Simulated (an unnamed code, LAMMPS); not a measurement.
# Liquid dimethyl carbonate at 300 K (108 atoms): cheaper and dearer calculations compared, part 2 of 3

Aim: see how far forces, energy, pressure and gap of liquid dimethyl carbonate at 300 K (108 atoms) move when the settings change, and what each change costs. A setting counts as converged where the r.m.s. difference of forces stays under 1 % of the r.m.s. force.

unnamed code; Kohn-Sham DFT, PBE+D4, PAW (set soft_2), plane waves.

The cell: 27 C, 27 O and 54 H. The network of contacts between molecules at the start is that of the classical potential that made the cell. Sampling is at Γ alone, for a cell whose shortest periodic width is 11 Å.

So far. Step 4 (Support functions high): The refusal is over memory: the job needs 8.75 GiB where 8.00 GiB were allowed.

## Step 5: Support functions high

Level of this step: Kohn-Sham DFT, PBE+D4, PAW (set soft_2), localised support functions (high) (unnamed code).

After the refusal for memory the run is tried again with basis.xc_grid typed, in the hope of saving memory. Against the reference, the basis becomes support functions and the exchange-correlation grid changes.

input.yaml

```yaml
crystal:
  lattice:
    - [10.78542, 0.0, 0.0]
    - [0.0, 10.78542, 0.0]
    - [0.0, 0.0, 10.78542]
  atoms:
    [... the 108 atom lines of step 3 ...]
kpoints:
  mp_grid: { grid: [1, 1, 1] }
hamiltonian:
  xc: pbe
  dispersion: d4
scf:
  occupations: { method: gaussian, width: 0.025 }
  eigensolver: { kind: { support_functions: { accuracy: high } } }
  max_iter: 150
output:
  forces: true
  stress: true
  populations: true
  dos:
    method: { smearing: { sigma: 0.15 } }
    de: 0.1
    projected: { site_lists: { C: [C], H: [H], O: [O] } }
  eigenvalues: true
basis:
  xc_grid: 1
```

The run is started by

```console
> dft run input.yaml --threads 4 --pin off --max-ram 8192MiB --backend cpu --events-out ev --progress --plain --runs-dir out
```

Numbers of over 12 decimals in the logs are rounded to 6 here.

Log:

```text
Warning: scf.eigensolver.kind.support_functions: disabling space-group detection — the functions' gradient is summed over unrotated k-points, so no spatial operation reduces the k-mesh or symmetrises the density; time reversal is kept, so that k and −k are solved as one point where they differ and the mesh holds both, and exact exchange and, on two spinor components, a DFT+U term hold to it where the run has them: [...]
Warning: basis.ecutwfc = 631 eV, auto-derived: no grid that the accuracy of the support functions lays serves the files at the lower one that their records recommend; a deck with other species or settings can derive another value
Warning: support functions under the default level of basis.xc_grid: at basis.xc_grid: 1 exchange and correlation are summed on fewer points, where forces can miss the bounds of the functions' level; take no difference of energies between a run at 1 and one at another level, and run at basis.xc_grid: [...]
settings of this run that can trade accuracy for cost: scf.eigensolver.kind.support_functions [...]
Engine: dft, x86_64-unknown-linux-gnu
Pseudopotentials: kind: paw
Pseudopotential: C, paw, valence charge 4, recommended cutoff 420 eV (normal), C.paw
Pseudopotential: O, paw, valence charge 6, recommended cutoff 420 eV (normal), O.paw
Pseudopotential: H, paw, valence charge 1, recommended cutoff 420 eV (normal), H.paw
[... 5 lines on functional and potentials left out ...]
Error: memory limit exceeded: the `scf loop` phase needs 8.71 GiB against the run's memory maximum of 8.00 GiB; largest carriers: support functions 6.05 GiB, kept support functions 0.97 GiB, density mixer 0.54 GiB, unmodelled-tail allowance 0.36 GiB, iteration grids 0.32 GiB; [...]
with nothing else changed it takes a maximum of at least 8.72 GiB, with nothing to spare, and 9.59 GiB leaves up to a tenth: --max-ram 9.59GiB where that set the maximum, else more of the term that did, and with no share typed, where 9.59 GiB is over 0.88 of the host's memory or its container's limit, [...]
```

Run time: 4.5 s. Hardware: 4 threads of Intel Xeon Platinum 8488C (Sapphire Rapids), shared host; peak memory 0.62 GiB.

The run ended with an error.

The program's message: “Error: memory limit exceeded: the `scf loop` phase needs 8.71 GiB against the run's memory maximum of 8.00 GiB; largest carriers: support functions 6.05 GiB, kept support functions 0.97 GiB, density m …”

The refusal is over memory: the job needs 8.71 GiB where 8.00 GiB were allowed.

## Step 6: Functional RPBE+D4

This functional strengthens the gradient correction of exchange, which tends to weaken binding against PBE. Besides, the parameters of the dispersion term change with the functional.

This step: Kohn-Sham DFT, RPBE+D4, PAW (set soft_2), plane waves (unnamed code).

input.yaml, the sections that differ from step 5:

```yaml
hamiltonian:
  xc: rpbe
  dispersion: d4
scf:
  occupations: { method: gaussian, width: 0.025 }
output:
  forces: true
  stress: true
  populations: true
  dos:
    method: { smearing: { sigma: 0.1 } }
    de: 0.1
    projected: { site_lists: { C: [C], H: [H], O: [O] } }
  eigenvalues: true
# crystal, kpoints: as in step 5
# basis: removed
```

Log:

```text
[...]
Crystal: 108 atoms, lattice volume = 1254.617 Å³
Basis set: ecut = 420 eV, 24405 PW (Γ), exchange–correlation on 150×150×150 points (8 copies of the dense FFT grid, shifted against one another)
Bands: 270, of which v1, the nominal top of the filled ones, is band 162 counted from 1 (161 counted from 0)
Symmetry: 1 space group operations
[...]
k-points: 1
[...]
SCF iter   1: F=—  HF=-23044.598979 eV  |F-HF|=—  |Δ(HF+E_count)|=         —  Δρ=5.21e-3  dr2=2.56e-1  ethr=1.77e-3  ⟨swp⟩=6.0  Hψ=1220  notcnv=0  defer=13
[...]
SCF iter   9: F=—  HF=-23044.577545 eV  |F-HF|=—  |Δ(HF+E_count)|=   7.90e-7  Δρ=3.40e-6  dr2=1.40e-7  ethr=7.03e-10  ⟨swp⟩=2.0  Hψ=327  notcnv=0  defer=99
SCF iter  10: F=-23044.577545 eV  HF=-23044.577545 eV  |F-HF|=3.95e-8  |Δ(HF+E_count)|=   8.15e-8  Δρ=1.82e-6  dr2=3.70e-8  ethr=3.09e-11  ⟨swp⟩=13.0  Hψ=1705  notcnv=0
SCF 1 converged in 10 iterations: F = -23044.577545 eV  dr2 = 3.70e-8
[...]
SCF converged after 10 iterations
Free energy (F): -23044.577545 eV
[...]
Internal energy: -23044.577545 eV  (E = F + TS)
E sigma→0 (E₀):  -23044.577545 eV
Fermi energy:    1.011688 eV
[...]
Σ components = -23044.577545   (vs F -23044.577545, Δ=0.00e0)
--- Forces (eV/Å), atoms counted from 1 ---
  atom   1  C      1.44100277     1.44905932     0.35198409
  atom   2  O     -0.17868443    -0.62803601    -0.65801201
  atom   3  C      0.16483527     1.34058146     0.89124906
  atom   4  O     -0.12005461    -1.53547563    -0.57913715
[...]
atom 108  H      1.30242759    -0.81268665    -0.07152348
  max |Σ_I F_I| component: 9.21e-5 eV/Å
--- Stress (GPa, compression-positive) ---
        0.577737       0.860474       0.219284
        0.860474       1.572986       0.071369
        0.219282       0.071368       1.743726
  P = ⅓ Tr σ = 1.2981 GPa (12.981 kbar)
--- Band table (eV) ---
[...]
--- Löwdin populations: 108 sites ---
  site symbol       q [e]
     0      C      4.1869
     1      O      6.2812
     2      C      3.2972
[...]
107      H      0.8354
  spilling = 0.014327 (of n_electrons = 324.000000)
```

Wall time 8.8 s (4 threads); peak memory 1.4 GiB; 32 s of CPU time.

Forces differ from the reference by 98 meV/Å r.m.s., 10.0 % of their size; the pressure by +0.72 GPa and the gap by +0.030 eV.

## Step 7: Functional PBEsol+D4

PBEsol restores the gradient expansion of exchange for slowly varying densities and usually gives shorter bonds in solids than PBE. Besides, the parameters of the dispersion term change with the functional.

This step: Kohn-Sham DFT, PBEsol+D4, PAW (set soft_2), plane waves (unnamed code).

input.yaml, as its differences from that of step 6:

```diff
@@ -10,3 +10,3 @@
 hamiltonian:
-  xc: rpbe
+  xc: pbesol
   dispersion: d4
```

Log:

```text
[...]
Crystal: 108 atoms, lattice volume = 1254.617 Å³
Basis set: ecut = 420 eV, 24405 PW (Γ), exchange–correlation on 150×150×150 points (8 copies of the dense FFT grid, shifted against one another)
Bands: 270, of which v1, the nominal top of the filled ones, is band 162 counted from 1 (161 counted from 0)
Symmetry: 1 space group operations
[...]
k-points: 1
[...]
SCF iter   1: F=—  HF=-22638.187907 eV  |F-HF|=—  |Δ(HF+E_count)|=         —  Δρ=7.71e-3  dr2=4.84e-1  ethr=1.77e-3  ⟨swp⟩=6.0  Hψ=1217  notcnv=0  defer=15
[...]
SCF iter   9: F=—  HF=-22638.124076 eV  |F-HF|=—  |Δ(HF+E_count)|=   6.48e-7  Δρ=5.35e-6  dr2=3.26e-7  ethr=5.40e-10  ⟨swp⟩=2.0  Hψ=325  notcnv=0  defer=99
SCF iter  10: F=-22638.124077 eV  HF=-22638.124077 eV  |F-HF|=2.12e-8  |Δ(HF+E_count)|=   1.04e-7  Δρ=1.90e-6  dr2=4.83e-8  ethr=3.09e-11  ⟨swp⟩=13.0  Hψ=1648  notcnv=0
SCF 1 converged in 10 iterations: F = -22638.124077 eV  dr2 = 4.83e-8
[...]
SCF converged after 10 iterations
Free energy (F): -22638.124077 eV
[...]
Internal energy: -22638.124077 eV  (E = F + TS)
E sigma→0 (E₀):  -22638.124077 eV
Fermi energy:    0.857484 eV
[...]
Σ components = -22638.124077   (vs F -22638.124077, Δ=0.00e0)
--- Forces (eV/Å), atoms counted from 1 ---
  atom   1  C      1.12249306     1.48129416     0.85921696
  atom   2  O     -0.17245221    -1.11514575    -0.88616506
  atom   3  C      0.18471381     1.40765929     0.93860135
  atom   4  O     -0.17750174    -1.00178654    -0.32053960
[...]
atom 108  H      1.18914545    -0.72079586    -0.01680843
  max |Σ_I F_I| component: 5.91e-5 eV/Å
--- Stress (GPa, compression-positive) ---
       -0.619735       0.511260      -0.075703
        0.511260       0.099473       0.718724
       -0.075704       0.718724       0.193535
  P = ⅓ Tr σ = -0.1089 GPa (-1.089 kbar)
--- Band table (eV) ---
[...]
--- Löwdin populations: 108 sites ---
  site symbol       q [e]
     0      C      4.2217
     1      O      6.2731
     2      C      3.3157
[...]
107      H      0.8297
  spilling = 0.013523 (of n_electrons = 324.000000)
```

The job ended after 8.8 s (4 threads; peak memory 1.4 GiB; 32 s of CPU time).

Forces differ from the reference by 144 meV/Å r.m.s., 15 % of their size; the pressure by -0.69 GPa and the gap by +0.050 eV.

## Step 8: Dispersion D3(BJ)

One dispersion term is swapped for another; the reference holds D4. Such a term doesn't depend on the density, so the levels stay.

This step: Kohn-Sham DFT, PBE+D3(BJ), PAW (set soft_2), plane waves (unnamed code).

input.yaml, as its differences from that of step 7:

```diff
@@ -10,4 +10,4 @@
 hamiltonian:
-  xc: pbesol
-  dispersion: d4
+  xc: pbe
+  dispersion: d3bj
 scf:
@@ -19,3 +19,3 @@
   dos:
-    method: { smearing: { sigma: 0.1 } }
+    method: { smearing: { sigma: 0.08 } }
     de: 0.1
```

Log:

```text
[...]
Crystal: 108 atoms, lattice volume = 1254.617 Å³
Basis set: ecut = 420 eV, 24405 PW (Γ), exchange–correlation on 150×150×150 points (8 copies of the dense FFT grid, shifted against one another)
Bands: 270, of which v1, the nominal top of the filled ones, is band 162 counted from 1 (161 counted from 0)
Symmetry: 1 space group operations
[...]
k-points: 1
[...]
SCF iter   1: F=—  HF=-22945.812706 eV  |F-HF|=—  |Δ(HF+E_count)|=         —  Δρ=4.35e-3  dr2=1.95e-1  ethr=1.77e-3  ⟨swp⟩=6.0  Hψ=1219  notcnv=0  defer=14
[...]
SCF iter   9: F=—  HF=-22945.806667 eV  |F-HF|=—  |Δ(HF+E_count)|=   2.55e-7  Δρ=3.07e-6  dr2=1.18e-7  ethr=5.86e-10  ⟨swp⟩=2.0  Hψ=325  notcnv=0  defer=99
SCF iter  10: F=-22945.806667 eV  HF=-22945.806667 eV  |F-HF|=9.66e-9  |Δ(HF+E_count)|=   6.98e-9  Δρ=1.52e-6  dr2=2.65e-8  ethr=3.09e-11  ⟨swp⟩=13.0  Hψ=1607  notcnv=0
SCF 1 converged in 10 iterations: F = -22945.806667 eV  dr2 = 2.65e-8
[...]
SCF converged after 10 iterations
Free energy (F): -22945.806667 eV
[...]
Internal energy: -22945.806667 eV  (E = F + TS)
E sigma→0 (E₀):  -22945.806667 eV
Fermi energy:    0.861258 eV
[...]
Σ components = -22945.806667   (vs F -22945.806667, Δ=0.00e0)
--- Forces (eV/Å), atoms counted from 1 ---
  atom   1  C      1.35135356     1.49056672     0.51665027
  atom   2  O     -0.16484346    -0.86634511    -0.77014554
  atom   3  C      0.17392920     1.34024977     0.90091044
  atom   4  O     -0.15334924    -1.26866617    -0.44837032
[...]
atom 108  H      1.27505660    -0.79481134    -0.05874664
  max |Σ_I F_I| component: 9.69e-5 eV/Å
--- Stress (GPa, compression-positive) ---
       -0.107188       0.706544       0.093011
        0.706545       0.789312       0.291773
        0.093010       0.291772       0.986460
  P = ⅓ Tr σ = 0.5562 GPa (5.562 kbar)
--- Band table (eV) ---
[...]
--- Löwdin populations: 108 sites ---
  site symbol       q [e]
     0      C      4.2016
     1      O      6.2783
     2      C      3.3042
[...]
107      H      0.8335
  spilling = 0.013929 (of n_electrons = 324.000000)
```

Elapsed: 7.5 s, on 4 threads; peak memory 1.4 GiB; 27 s of CPU time.

Forces differ from the reference by 4.1 meV/Å r.m.s., 0.42 % of their size; the pressure by -0.024 GPa.

## Step 9: Support functions medium

The cell is solved in localised support functions. Besides, the program derives a nominal cutoff of 464 eV for this run, against the reference's 420.

This step: Kohn-Sham DFT, PBE+D4, PAW (set soft_2), localised support functions (medium) (unnamed code).

input.yaml, the sections that differ from step 8:

```yaml
hamiltonian:
  xc: pbe
  dispersion: d4
scf:
  occupations: { method: gaussian, width: 0.025 }
  eigensolver: { kind: { support_functions: { accuracy: medium } } }
  max_iter: 150
output:
  forces: true
  stress: true
  populations: true
  dos:
    method: { smearing: { sigma: 0.1 } }
    de: 0.1
    projected: { site_lists: { C: [C], H: [H], O: [O] } }
  eigenvalues: true
# crystal, kpoints: as in step 8
```

Log:

```text
[...]
Crystal: 108 atoms, lattice volume = 1254.617 Å³
Basis set: ecut = 464 eV, 28425 PW (Γ), exchange–correlation on 160×160×160 points (8 copies of the dense FFT grid, shifted against one another)
Bands: 195, of which v1, the nominal top of the filled ones, is band 162 counted from 1 (161 counted from 0)
Symmetry: 1 space group operations
k-points: 1
[...]
SCF iter   1: F=—  HF=-22979.168410 eV  |F-HF|=—  |Δ(HF+E_count)|=         —  Δρ=1.10e-1  dr2=1.52e2  ethr=1.00e-1
[...]
SCF iter  13: F=—  HF=-22946.206655 eV  |F-HF|=—  |Δ(HF+E_count)|=   7.20e-4  Δρ=1.60e-5  dr2=5.24e-6  ethr=4.72e-9  κ⁻¹=1.9e-4(r=7)
SCF iter  14: F=-22946.207196 eV  HF=-22946.207197 eV  |F-HF|=6.46e-7  |Δ(HF+E_count)|=   5.41e-4  Δρ=8.95e-6  dr2=1.10e-6  ethr=1.62e-9
SCF 1 converged in 14 iterations: F = -22946.215912 eV  dr2 = 1.10e-6
[...]
output.dos: on the support functions the solved levels are converged up to 4.348 eV from the Fermi level, so that the curves end at 3.749 eV, below the run's highest bands: a larger scf.n_extra_bands or scf.max_iter (beside forces or a stress its default or more) can extend them
SCF converged after 14 iterations
Stability not checked: this state was not tested for a lower state beside it, because the mixer in use, unlike msr1, does not test its closes by its own steps (another_mixer; see scf.mixing.algorithm and scf.lower_state_search)
Free energy (F): -22946.215912 eV
[...]
Internal energy: -22946.215912 eV  (E = F + TS)
E sigma→0 (E₀):  -22946.215912 eV
Fermi energy:    0.860796 eV
[...]
Σ components = -22946.215912   (vs F -22946.215912, Δ=0.00e0)
--- Forces (eV/Å), atoms counted from 1 ---
  atom   1  C      1.34698458     1.48883800     0.52229536
  atom   2  O     -0.16872935    -0.86751278    -0.76496103
  atom   3  C      0.17791840     1.32701177     0.89677704
  atom   4  O     -0.15642798    -1.24601030    -0.43781084
[...]
atom 108  H      1.27659877    -0.80153688    -0.05900281
  max |Σ_I F_I| component: 1.29e-3 eV/Å
--- Stress (GPa, compression-positive) ---
       -0.115339       0.702445       0.091168
        0.702448       0.780955       0.290086
        0.091157       0.290081       0.973800
  P = ⅓ Tr σ = 0.5465 GPa (5.465 kbar)
--- Band table (eV) ---
[...]
--- Löwdin populations: 108 sites ---
  site symbol       q [e]
     0      C      4.2016
     1      O      6.2781
     2      C      3.3045
[...]
107      H      0.8336
  spilling = 0.013935 (of n_electrons = 324.000000)
[...]
```

It took 78 s on 4 threads; peak memory 2.4 GiB; 4.9 min of CPU time.

The program notes that the band table was not solved further than the SCF left it and it switched symmetry off.

Keys that differ from the reference: support_functions.accuracy = "medium" and scf.max_iter = 150.

Forces differ from the reference by 6.1 meV/Å r.m.s., 0.62 % of their size, within a tolerance of 1 %; the energy by -4.8 meV/atom and the pressure by -0.034 GPa. It took 78 s and 14 cycles; the reference's time can't be set against it, since the two runs asked for unlike analyses.

## Step 10: Cutoff 250 eV

A lower cutoff means fewer plane waves; the question is what that does to the forces. It goes from 420 to 250 eV.

This step: Kohn-Sham DFT, PBE+D4, PAW (set soft_2), plane waves (unnamed code).

input.yaml, as its differences from that of step 9:

```diff
@@ -14,4 +14,2 @@
   occupations: { method: gaussian, width: 0.025 }
-  eigensolver: { kind: { support_functions: { accuracy: medium } } }
-  max_iter: 150
 output:
@@ -25 +23,3 @@
   eigenvalues: true
+basis:
+  ecutwfc: "250 eV"
```

Log:

```text
Warning: basis.ecutwfc = 250 eV is below the records' recommended 420 eV, and the density's cutoff is lower with it unless basis.ecutrho_ratio is high enough to keep the records' density cutoff: compare with a run at a higher cutoff
[...]
Crystal: 108 atoms, lattice volume = 1254.617 Å³
Basis set: ecut = 250 eV, 11123 PW (Γ), exchange–correlation on 120×120×120 points (8 copies of the dense FFT grid, shifted against one another)
Bands: 270, of which v1, the nominal top of the filled ones, is band 162 counted from 1 (161 counted from 0)
Symmetry: 1 space group operations
[...]
k-points: 1
[...]
SCF iter   1: F=—  HF=-22871.695118 eV  |F-HF|=—  |Δ(HF+E_count)|=         —  Δρ=3.82e-2  dr2=5.39e0  ethr=1.77e-3  ⟨swp⟩=6.0  Hψ=1101  notcnv=0  defer=87
[...]
SCF iter  11: F=-22870.418813 eV  HF=-22870.418813 eV  |F-HF|=3.78e-10  |Δ(HF+E_count)|=   1.15e-8  Δρ=9.10e-7  dr2=1.16e-8  ethr=3.09e-11  ⟨swp⟩=14.0  Hψ=1712  notcnv=0
SCF 1 converged in 11 iterations: F = -22870.418813 eV  dr2 = 1.16e-8
[...]
SCF converged after 11 iterations
Free energy (F): -22870.418813 eV
[...]
Internal energy: -22870.418813 eV  (E = F + TS)
E sigma→0 (E₀):  -22870.418813 eV
Fermi energy:    0.864232 eV
[...]
--- Forces (eV/Å), atoms counted from 1 ---
  atom   1  C      1.65329089     1.35565449    -0.20275964
  atom   2  O     -0.40394497    -0.15424638    -0.04327968
  atom   3  C      0.32244618     0.04120694     0.29705153
  atom   4  O     -0.21465211    -0.79320672    -0.19248024
  atom   5  O     -0.26524254     1.88171304     0.53605495
  atom   6  C     -0.25761444    -1.33403635     1.16338216
  atom   7  H     -0.58315283    -0.68143251    -0.80514627
  atom   8  H      0.21749027     0.23606744     0.31930459
  atom   9  H     -0.28565340     0.15446651     0.04480819
  atom  10  H      0.84615258    -0.95685278     0.17476799
  atom  11  H      0.31073389     1.43871097     0.24524219
  atom  12  H     -1.05742170    -1.19275577    -1.47045874
  atom  13  C      1.90533807     0.44355225    -0.79386705
  atom  14  O     -0.32085030     0.29243413    -0.98026768
[...]
atom 107  H     -0.53624644     0.44148219     0.00369521
  atom 108  H      1.11107295    -0.62701854     0.01195079
  max |Σ_I F_I| component: 2.81e-4 eV/Å
--- Stress (GPa, compression-positive) ---
        1.918920       0.975461       0.335852
        0.975461       2.944780      -0.400725
        0.335851      -0.400725       3.175043
  P = ⅓ Tr σ = 2.6796 GPa (26.796 kbar)
--- Band table (eV) ---
[...]
--- Löwdin populations: 108 sites ---
  site symbol       q [e]
     0      C      4.1961
     1      O      6.2964
     2      C      3.2693
[...]
107      H      0.8334
  spilling = 0.013740 (of n_electrons = 324.000000)
```

Elapsed: 5.2 s, on 4 threads; peak memory 0.84 GiB; 19 s of CPU time.

The program notes that the cutoff lies under the one recommended for these potentials.

Forces differ from the reference by 378 meV/Å r.m.s., 38 % of their size, far over a tolerance of 1 %; the energy by +697 meV/atom, the pressure by +2.1 GPa and the gap by -0.078 eV. The setting is coarser than the default on purpose.

[end of part 2 of 3]

[Logs are printed without paths, hosts, clocks, repeated set-up lines and the standing remarks that a program may print on its own settings, such as how far it seeks lower states.]

[Hosts, paths, dates, database ids (printed as entryN), source tags and the programs' standing remarks are cut or masked in the printed files.]
